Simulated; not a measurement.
# Simulated STM of Ir(100)-(3x1) missing row, part 2 of 4

What would an STM show on Ir(100)-(3x1) missing row at several biases?

Plane-wave DFT, PBE, built-in PAW (the session's first sound run).

So far, work function, upper face (eV): step 2 (relaxing the slab) 5.25.

## 3. Band densities for the images

This step: plane-wave DFT, PBE, built-in PAW; Tersoff-Hamann images.

In the Tersoff-Hamann model the current follows the density of the states between the Fermi level and the bias, at the tip's place. That density is a faint tail, so the mesh is dense, empty bands are added and converged tightly, and narrow windows give the spectrum.

The input, input.yaml:

```yaml
crystal:
  lattice:
    - [8.1458701193, 0.0, 0.0]
    - [0.0, 2.7152900398, 0.0]
    - [0.0, 0.0, 22.76]
  atoms:
    - { symbol: Ir, position: [0.1666666667, 0.5, 0.3734622144] }
    - { symbol: Ir, position: [0.5000000017, 0.5, 0.3734622144] }
    - { symbol: Ir, position: [0.8333333317, 0.5, 0.3734622144] }
    - { symbol: Ir, position: [1.7e-09, 0.0, 0.4578207381] }
    - { symbol: Ir, position: [0.3333333317, 0.0, 0.4578207381] }
    - { symbol: Ir, position: [0.6666666667, 0.0, 0.4578207381] }
    - { symbol: Ir, position: [0.1666666667, 0.5, 0.5402425269] }
    - { symbol: Ir, position: [0.5067820634, 0.5, 0.545267178] }
    - { symbol: Ir, position: [0.8265512699, 0.5, 0.545267178] }
    - { symbol: Ir, position: [0.0038448842, 0.0, 0.6216137125] }
    - { symbol: Ir, position: [0.3294884491, 0.0, 0.6216137125] }
kpoints:
  mp_grid: { grid: [8, 22, 1] }
hamiltonian:
  xc: pbe
scf:
  occupations: { method: fermi_dirac, width: 0.05 }
  convergence: { dr2_threshold: 1.0e-09 }
  n_extra_bands: 23
efield:
  axis: 3
  dipole_correction: true
  ramp_position: 0.97
  ramp_width: 0.06
output:
  band_densities:
    - { e_range: [-0.05, 0] }
    - { e_range: [-0.4, 0] }
    - { e_range: [-1.2, 0] }
    - { e_range: [0, 0.05] }
    - { e_range: [0, 0.4] }
    - { e_range: [0, 1.2] }
    - { e_range: [-2.0, -1.8] }
    - { e_range: [-1.8, -1.6] }
    - { e_range: [-1.6, -1.4] }
    - { e_range: [-1.4, -1.2] }
    - { e_range: [-1.2, -1.0] }
    - { e_range: [-1.0, -0.8] }
    - { e_range: [-0.8, -0.6] }
    - { e_range: [-0.6, -0.4] }
    - { e_range: [-0.4, -0.2] }
    - { e_range: [-0.2, 0.0] }
    - { e_range: [0.0, 0.2] }
    - { e_range: [0.2, 0.4] }
    - { e_range: [0.4, 0.6] }
    - { e_range: [0.6, 0.8] }
    - { e_range: [0.8, 1.0] }
    - { e_range: [1.0, 1.2] }
    - { e_range: [1.2, 1.4] }
    - { e_range: [1.4, 1.6] }
    - { e_range: [1.6, 1.8] }
    - { e_range: [1.8, 2.0] }
  band_residual_tolerance: 0.0001
  dos: { projected: true, e_range: [-5, 4] }
  write_potential: true
  write_density: true
  volumetric_format: npy
```

Command:

```console
dft run input.yaml --threads 4 --pin off --max-ram 6144MiB --backend cpu --events-out ev --progress --plain --runs-dir out
```

Numbers of over 12 decimals in the logs are rounded to 6 here.

The program printed:

```text
[...]
Crystal: 11 atoms, lattice volume = 503.415 Å³
Basis set: ecut = 420 eV, 9935 PW (Γ)
Bands: 117, of which v1, the nominal top of the filled ones, is band 94 counted from 1 (93 counted from 0)
Symmetry: 4 space group operations
[...]
k-points: 60 of 176
[...]
SCF iter   1: F=—  HF=-131279.984547 eV  |F-HF|=—  |Δ(HF+E_count)|=         —  Δρ=7.56e-3  dr2=1.78e0  ethr=1.77e-3  p=0.016 e·Å  D=5.65e-3 V/Å  ΔV_dip=-0.13 eV  dr2_dipole=2.71e-1  V_vac-E_F(+/−)=5.04/5.17 eV  ⟨swp⟩=8.0  Hψ=30033  notcnv=0  defer=262
[...]
SCF iter  12: F=-131279.938592 eV  HF=-131279.938592 eV  |F-HF|=2.62e-10  |Δ(HF+E_count)|=   5.76e-9  Δρ=1.22e-7  dr2=8.75e-11  ethr=1.00e-12  p=0.033 e·Å  D=1.20e-2 V/Å  ΔV_dip=-0.27 eV  dr2_dipole=2.13e-12  V_vac-E_F(+/−)=5.26/5.53 eV  ⟨swp⟩=20.9  Hψ=26393  notcnv=0
SCF 1 converged in 12 iterations: F = -131279.938592 eV  dr2 = 8.75e-11
[...]
NSCF: frozen V_eff on 20 k-points
efield: sawtooth ramp at fractional position 0.9700 (kept from the solve that this one continues, or follows in the run), width 0.0600; the density the first Hamiltonian is built on has a dipole p = 0.033 e·Å; the dipole correction subtracts the counter field D = 1.20e-2 V/Å, which shifts the + side's vacuum level by -0.27 eV against the − side's; the planar-averaged density in the ramp window peaks in size at 2.2e-6 e/Å³
[...]
SCF converged after 12 iterations
Free energy (F): -131279.938592 eV
[...]
Internal energy: -131279.802506 eV  (E = F + TS)
E sigma→0 (E₀):  -131279.870549 eV
Entropy (-TS):   -0.136086 eV (-12.371 meV/atom)
Fermi energy:    4.202578 eV
Dipole field:    D = 0.011974 V/Å  (p = 0.033313 e·Å, saw-weighted, corrected)
Work function:   Φ+ = 5.2602 eV   Φ− = 5.5327 eV
[...]
--- Band table (eV; the first three rows and the last of 60) ---
  k-point 0: bands = [... 90 lower, 3.7493, 3.7811, 3.9447, 4.0083, 4.1337, 4.2586, 4.5121, 4.5479, ... 19 higher]
  k-point 1: bands = [... 90 lower, 3.7143, 3.8988, 3.9715, 3.9798, 4.1416, 4.2121, 4.3001, 4.5943, ... 19 higher]
  k-point 2: bands = [... 90 lower, 3.5463, 3.6970, 3.9667, 3.9863, 4.0930, 4.3097, 4.3427, 4.4396, ... 19 higher]
  k-point 59: bands = [... 90 lower, 4.5879, 4.7058, 4.9589, 4.9795, 5.2551, 5.4571, 5.7838, 5.9279, ... 19 higher]
--- Band densities, each state counted as filled ---
  window                                       electrons  max residual (eV)  cut levels
  e_range: [-0.05, 0]                           0.977273             4.3e-6           0
  e_range: [-0.4, 0]                            6.375000             4.3e-6           0
  e_range: [-1.2, 0]                           18.897727             4.3e-6           0
  e_range: [0, 0.05]                            0.693182             7.6e-6           0
  e_range: [0, 0.4]                             5.840909             4.7e-5           0
  e_range: [0, 1.2]                            17.022727             4.7e-5           0
  e_range: [-2, -1.8]                           2.727273             2.4e-6           0
  e_range: [-1.8, -1.6]                         3.227273             2.5e-6           0
  e_range: [-1.6, -1.4]                         2.840909             2.6e-6           0
  e_range: [-1.4, -1.2]                         2.704545             2.7e-6           0
  e_range: [-1.2, -1]                           2.511364             2.6e-6           0
  e_range: [-1, -0.8]                           3.772727             2.7e-6           0
  e_range: [-0.8, -0.6]                         3.102273             2.5e-6           0
  e_range: [-0.6, -0.4]                         3.136364             2.3e-6           0
  e_range: [-0.4, -0.2]                         2.954545             2.7e-6           0
  e_range: [-0.2, 0]                            3.420455             4.3e-6           0
  e_range: [0, 0.2]                             3.102273             3.5e-5           0
  e_range: [0.2, 0.4]                           2.738636             4.7e-5           0
  e_range: [0.4, 0.6]                           2.704545             4.3e-5           0
  e_range: [0.6, 0.8]                           2.556818             2.9e-5           0
  e_range: [0.8, 1]                             3.045455             2.4e-5           0
  e_range: [1, 1.2]                             2.875000             2.5e-5           0
  e_range: [1.2, 1.4]                           1.840909             2.1e-5           0
  e_range: [1.4, 1.6]                           1.011364             2.0e-5           0
  e_range: [1.6, 1.8]                           1.045455             2.7e-5           0
  e_range: [1.8, 2]                             0.590909             1.4e-5           0
```

Wall time 3.9 min (4 threads of Arm Neoverse V1, shared host); peak memory 3.8 GiB.

In the SCF lines HF is the Harris–Foulkes energy and dr2 the Hartree energy of the density residual, in eV; the loop may stop once dr2 is under the threshold and the program's other checks hold. Hψ counts applications of the Hamiltonian.

Numbers from this step:

```yaml
energy_at_zero_smearing: -131279.8705 eV
work_function_upper_face: 5.260 eV
work_function_lower_face: 5.533 eV
dipole_along_the_normal: 0.03331 e·Å
decay_constant_at_minus_0p05_v: 1.265 Å⁻¹
decay_constant_at_minus_0p4_v: 1.287 Å⁻¹
decay_constant_at_minus_1p2_v: 1.303 Å⁻¹
decay_constant_at_plus_0p05_v: 1.237 Å⁻¹
decay_constant_at_plus_0p4_v: 1.224 Å⁻¹
decay_constant_at_plus_1p2_v: 1.164 Å⁻¹
step_between_the_vacuum_levels: -0.2725 eV
```

Tip height over the top atom over a1 and a2. Constant current at the density 1.992e-05 e/Å^3, sample bias +0.05 V.

Ten even steps from '0' (2.05 Å) to '9' (3.21 Å):
```
999999999999988764321234678899
999999999999988764321234678899
999999999999988764321234678899
999999999999988754311134578899
999999999999987654310134567899
999998999999987654210124567899
999988899999887654210124567889
999888889999887653200023567889
999888889999887653200023567889
999888889999887653200023567889
999888889999887653200023567889
999888889999887653200023567889
999988899999887654210124567889
999998999999987654210124567899
999999999999987654310134567899
999999999999988754311134578899
999999999999988764321234678899
999999999999988764321234678899
999999999999988764321234678899
999999999999988765321235678899
```
Columns: a1 from 0 to 0.967; rows upwards: a2 from 0 to 0.95.

Tip height over the top atom over a1 and a2. Constant current at the density 1.414e-07 e/Å^3, sample bias +0.05 V.

Ten even steps from '0' (4.50 Å) to '9' (5.18 Å):
```
999999999998876542100012456788
999999999998876542100012456788
999999999998876542100012456788
999999999998876542100012456788
999999999998876542100012456788
999999999998876542100012456788
999999999998876542100012456788
999999999998876542100012456788
999999999998876542100012456788
999999999998876542100012456788
999999999998876542100012456788
999999999998876542100012456788
999999999998876542100012456788
999999999998876542100012456788
999999999998876542100012456788
999999999998876542100012456788
999999999998876542100012456788
999999999998876542100012456788
999999999998876542100012456788
999999999998876542100012456788
```
Columns: a1 from 0 to 0.967; rows upwards: a2 from 0 to 0.95.

Tip height over the top atom over a1 and a2. Constant current at the density 1.540e-04 e/Å^3, sample bias +0.4 V.

Ten even steps from '0' (2.09 Å) to '9' (3.22 Å):
```
999988899999998764311134678999
999888889999998764311134678999
999888889999998764310134678999
999888889999998764310134678999
999887889999988764210124678899
998877788999988754210124578899
998877788999988754210124578899
998877788999987654200024567899
998777778999987654200024567899
988777778899987654200024567899
998777778999987654200024567899
998877788999987654200024567899
998877788999988754210124578899
998877788999988754210124578899
999887889999988764210124678899
999888889999998764310134678999
999888889999998764310134678999
999888889999998764311134678999
999988899999998764311134678999
999988899999998764311134678999
```
Columns: a1 from 0 to 0.967; rows upwards: a2 from 0 to 0.95.

Tip height over the top atom over a1 and a2. Constant current at the density 4.521e-04 e/Å^3, sample bias +1.2 V.

Values in Å, 12 rows by 16 columns, each cell a mean:
```
3.21 3.16 3.11 3.12 3.17 3.21 3.18 3.08 2.86 2.55 2.21 2.25 2.60 2.90 3.09 3.19
3.20 3.15 3.10 3.10 3.16 3.20 3.17 3.06 2.85 2.53 2.19 2.23 2.58 2.88 3.08 3.18
3.18 3.13 3.08 3.08 3.14 3.18 3.15 3.05 2.83 2.50 2.16 2.20 2.56 2.86 3.06 3.16
3.15 3.10 3.05 3.05 3.11 3.15 3.13 3.02 2.80 2.47 2.12 2.16 2.52 2.84 3.04 3.14
3.14 3.08 3.02 3.03 3.09 3.14 3.11 3.00 2.78 2.45 2.09 2.13 2.50 2.82 3.02 3.12
3.13 3.07 3.01 3.02 3.08 3.13 3.11 2.99 2.77 2.43 2.07 2.11 2.48 2.81 3.01 3.11
3.13 3.08 3.02 3.02 3.09 3.13 3.11 3.00 2.77 2.44 2.08 2.12 2.49 2.81 3.01 3.12
3.15 3.10 3.04 3.04 3.11 3.15 3.12 3.01 2.79 2.46 2.11 2.15 2.51 2.83 3.03 3.13
3.17 3.12 3.06 3.07 3.13 3.17 3.14 3.03 2.82 2.49 2.14 2.18 2.54 2.85 3.05 3.15
3.19 3.14 3.09 3.10 3.15 3.19 3.16 3.06 2.84 2.52 2.18 2.22 2.57 2.88 3.07 3.17
3.20 3.16 3.11 3.11 3.17 3.20 3.18 3.07 2.86 2.54 2.21 2.24 2.59 2.89 3.09 3.19
3.21 3.17 3.12 3.12 3.18 3.21 3.19 3.08 2.87 2.55 2.22 2.26 2.60 2.90 3.09 3.19
```
Columns: a1 from 0 to 0.967; rows upwards: a2 from 0 to 0.95.

Density over a1 and a2. Constant height 5 Å over the top atom, sample bias +0.4 V.

Ten even steps from '_' (0.57 × 1e-6 e/Å³) to '@' (1.51 × 1e-6 e/Å³):
```
@@@@@@%%%%%%%%%%@@@@@@@@@@%%**++--::..______..::--++**%%@@@@
@@@@@@%%%%##%%%%@@@@@@@@@@%%**++--::__________::--++**%%@@@@
@@@@@@%%%%##%%%%@@@@@@@@@@%%**++--::__________::--++**%%@@@@
@@@@@@%%######%%@@@@@@@@@@##**==--::__________::--==**##@@@@
@@@@%%%%######%%%%@@@@@@%%##**==--::__________::--==**##%%@@
@@@@%%%%######%%%%@@@@@@%%##**==--..__________..--==**##%%@@
@@@@%%%%######%%%%@@@@@@%%##**==--..__________..--==**##%%@@
@@@@%%%%######%%%%@@@@@@%%##**==--..__________..--==**##%%@@
@@@@%%%%######%%%%@@@@@@%%##**==--..__________..--==**##%%@@
@@@@%%%%######%%%%@@@@@@%%##**==--..__________..--==**##%%@@
@@@@%%%%######%%%%@@@@@@%%##**==--..__________..--==**##%%@@
@@@@%%%%######%%%%@@@@@@%%##**==--..__________..--==**##%%@@
@@@@%%%%######%%%%@@@@@@%%##**==--..__________..--==**##%%@@
@@@@%%%%######%%%%@@@@@@%%##**==--..__________..--==**##%%@@
@@@@%%%%######%%%%@@@@@@%%##**==--::__________::--==**##%%@@
@@@@@@%%######%%@@@@@@@@@@##**==--::__________::--==**##@@@@
@@@@@@%%%%##%%%%@@@@@@@@@@%%**++--::__________::--++**%%@@@@
@@@@@@%%%%##%%%%@@@@@@@@@@%%**++--::__________::--++**%%@@@@
@@@@@@%%%%%%%%%%@@@@@@@@@@%%**++--::..______..::--++**%%@@@@
@@@@@@%%%%%%%%%%@@@@@@@@@@%%**++--::..______..::--++**%%@@@@
```
Columns: a1 from 0 to 0.967; rows upwards: a2 from 0 to 0.95.

Table of local density of states 4 A over the top atom by energy, zero at the Fermi level; values in e/(Å³ eV):

| energy (eV) | mean over the cell | over Ir (atom 10) |
| --- | --- | --- |
| -1.90 | 3.0e-6 | 3.8e-6 |
| -1.70 | 6.9e-6 | 9.5e-6 |
| -1.50 | 5.8e-6 | 7.6e-6 |
| -1.30 | 6.1e-6 | 8.9e-6 |
| -1.10 | 1.4e-5 | 2.1e-5 |
| -0.90 | 4.3e-5 | 6.5e-5 |
| -0.70 | 2.2e-5 | 3.4e-5 |
| -0.50 | 3.3e-5 | 4.9e-5 |
| -0.30 | 2.5e-5 | 3.7e-5 |
| -0.10 | 3.0e-5 | 4.4e-5 |
| -0.03 | 3.5e-5 | 5.1e-5 |
| 0.03 | 3.4e-5 | 5.1e-5 |
| 0.10 | 3.7e-5 | 5.6e-5 |
| 0.30 | 3.0e-5 | 4.3e-5 |
| 0.50 | 3.2e-5 | 4.9e-5 |
| 0.70 | 3.1e-5 | 4.5e-5 |
| 0.90 | 5.7e-5 | 8.0e-5 |
| 1.10 | 3.7e-5 | 5.1e-5 |
| 1.30 | 3.5e-5 | 4.6e-5 |
| 1.50 | 5.6e-5 | 7.7e-5 |
| 1.70 | 5.4e-5 | 7.3e-5 |
| 1.90 | 6.3e-5 | 8.9e-5 |

States from -1.2 to 0 eV. Planar mean of the window's density against height over the top atom:

```csv
height over the top atom (Å),planar mean of the window's density (e/Å³)
1.50,0.0180
1.75,0.0101
2.00,0.00545
2.25,0.00293
2.50,0.00157
2.75,8.3e-4
3.00,4.4e-4
3.25,2.3e-4
3.50,1.2e-4
3.75,6.4e-5
4.00,3.3e-5
4.25,1.7e-5
4.50,9.0e-6
4.75,4.7e-6
5.00,2.4e-6
5.25,1.2e-6
5.50,6.4e-7
5.75,3.3e-7
6.00,1.7e-7
6.25,8.9e-8
6.50,4.6e-8
6.75,2.4e-8
7.00,1.3e-8
```

Projected DOS per atom over height of the atomic layer and energy from the Fermi level. Layers: Ir3 Ir3 Ir3 Ir2 from below.

Ten even steps from '0' (0.14 states/eV) to '9' (1.84 states/eV), each cell a mean:
```
0000
0000
0000
0000
0000
1111
3344
7765
5666
8569
9558
9559
8477
8558
9448
9448
6559
8778
6676
5585
4565
4554
```
Columns: height of the atomic layer (Å) from 8.5 to 14.1; rows upwards: energy from the Fermi level (eV) from -4.97 to 3.92.

Band density in the ca plane at fractional y = 0.500, with atoms of Ir within 0.2 Å of it.

Ten steps, logarithmic in the rise over the least value, from '0' (0.00 × 1e-2 Å⁻³) to '9' (3.55 × 1e-2 Å⁻³), each cell a mean:
```
00000000001344444322332111221233433210000000
00000000012467677531222354653233332210000000
00000000012579999741112687776433332100000000
00000000013579999951012698888533221100000000
00000000012467889851112577787532211000000000
00000000011346766532322356555431110000000000
00000000001233433213432134333321000000000000
00000000001233332213432124333321000000000000
00000000011345765422332256555421100000000000
00000000012467888851122577787532111000000000
00000000013578999951012688898533221100000000
00000000013579999741112688776433332100000000
00000000012467778631222355653233332210000000
00000000001344445322332122322233433210000000
00000000001234332112332112211233333210000000
00000000001345655312332245542233332110000000
00000000012467888741212468764323322110000000
00000000012579999852013788886422222100000000
00000000013579999852013788886422222100000000
00000000012468888741112568765322322110000000
00000000001346665422322246642233332110000000
00000000001234432112332112221233333210000000
```
Columns run along c (16.0 Å, from fractional 0.14 to 0.84 of the cell), rows up along a (8.1 Å). Atoms in or near the plane, at fractional coordinates: Ir at (0.37, 0.17), Ir at (0.37, 0.50), Ir at (0.37, 0.83), Ir at (0.54, 0.17), Ir at (0.55, 0.51), Ir at (0.55, 0.83).

Band density in the ca plane at fractional y = 0.500, with atoms of Ir within 0.2 Å of it.

Values in Å⁻³, 12 rows by 16 columns, each cell a mean:
```
0.00 0.00 0.00 0.00 0.03 0.05 0.02 0.01 0.01 0.02 0.01 0.01 0.01 0.00 0.00 0.00
0.00 0.00 0.00 0.00 0.09 0.19 0.10 0.00 0.05 0.12 0.04 0.01 0.00 0.00 0.00 0.00
0.00 0.00 0.00 0.00 0.05 0.14 0.09 0.00 0.03 0.10 0.06 0.00 0.00 0.00 0.00 0.00
0.00 0.00 0.00 0.00 0.01 0.03 0.01 0.01 0.01 0.02 0.01 0.00 0.00 0.00 0.00 0.00
0.00 0.00 0.00 0.00 0.02 0.05 0.02 0.01 0.01 0.03 0.02 0.00 0.00 0.00 0.00 0.00
0.00 0.00 0.00 0.00 0.07 0.18 0.12 0.00 0.04 0.12 0.07 0.01 0.00 0.00 0.00 0.00
0.00 0.00 0.00 0.00 0.07 0.15 0.07 0.00 0.03 0.09 0.03 0.01 0.01 0.00 0.00 0.00
0.00 0.00 0.00 0.00 0.02 0.03 0.01 0.01 0.00 0.01 0.01 0.02 0.01 0.00 0.00 0.00
0.00 0.00 0.00 0.00 0.03 0.05 0.02 0.01 0.01 0.03 0.01 0.01 0.01 0.00 0.00 0.00
0.00 0.00 0.00 0.00 0.07 0.18 0.10 0.00 0.04 0.10 0.03 0.01 0.01 0.00 0.00 0.00
0.00 0.00 0.00 0.00 0.06 0.15 0.08 0.00 0.03 0.08 0.03 0.01 0.01 0.00 0.00 0.00
0.00 0.00 0.00 0.00 0.02 0.03 0.01 0.01 0.00 0.02 0.01 0.01 0.01 0.00 0.00 0.00
```
Columns run along c (16.0 Å, from fractional 0.14 to 0.84 of the cell), rows up along a (8.1 Å). Atoms in or near the plane, at fractional coordinates: Ir at (0.37, 0.17), Ir at (0.37, 0.50), Ir at (0.37, 0.83), Ir at (0.54, 0.17), Ir at (0.55, 0.51), Ir at (0.55, 0.83).

Band density in the ca plane at fractional y = 0.500, with atoms of Ir within 0.2 Å of it.

Ten steps, logarithmic in the rise over the least value, from '0' (0.00 Å⁻³) to '9' (0.77 Å⁻³), each cell a mean:
```
00000000012345554322331123332234443210000000
00000000012457777532222355654333433210000000
00000000012478889852112688776433322100000000
00000000013579999962013688887532221000000000
00000000012468889852113577787532110000000000
00000000012356776532222356665421100000000000
00000000001244443212332223444321000000000000
00000000001234443212332123444321000000000000
00000000012356676422222356665421000000000000
00000000012468888752123577787532110000000000
00000000013579999962013688887532211000000000
00000000012578899852113688876433322100000000
00000000012467777632222466664333432210000000
00000000012345554322331123432234443210000000
00000000011344443212332123322234443210000000
00000000012345665322322346642334443210000000
00000000012467788642223568864333332210000000
00000000012478889852014788886323332110000000
00000000012479999852014788886323332110000000
00000000012467888742123568864333332210000000
00000000012345665322322356643334443210000000
00000000011344443212332124422234443210000000
```
Columns run along c (16.0 Å, from fractional 0.14 to 0.84 of the cell), rows up along a (8.1 Å). Atoms in or near the plane, at fractional coordinates: Ir at (0.37, 0.17), Ir at (0.37, 0.50), Ir at (0.37, 0.83), Ir at (0.54, 0.17), Ir at (0.55, 0.51), Ir at (0.55, 0.83).

By hand: a state at energy E under a flat barrier decays with κ = 0.512 √(barrier in eV) Å⁻¹. For the window at +0.05 V the mean barrier is 5.26 − (+0.03) = 5.24 eV, so κ = 1.17 Å⁻¹ for states at the zone centre; the fit gives 1.24 Å⁻¹. It is larger, as for states with momentum along the surface, which decay faster.

Over the biases and setpoints the corrugation runs from 0.42 to 1.4 Å.

(Continued in part 3 of 4.)

[Logs are printed without paths, hosts, clocks, repeated set-up lines and the standing remarks that a program may print on its own settings, such as how far it seeks lower states.]

[Hosts, paths, dates, database ids (printed as entryN), source tags and the programs' standing remarks are cut or masked in the printed files.]
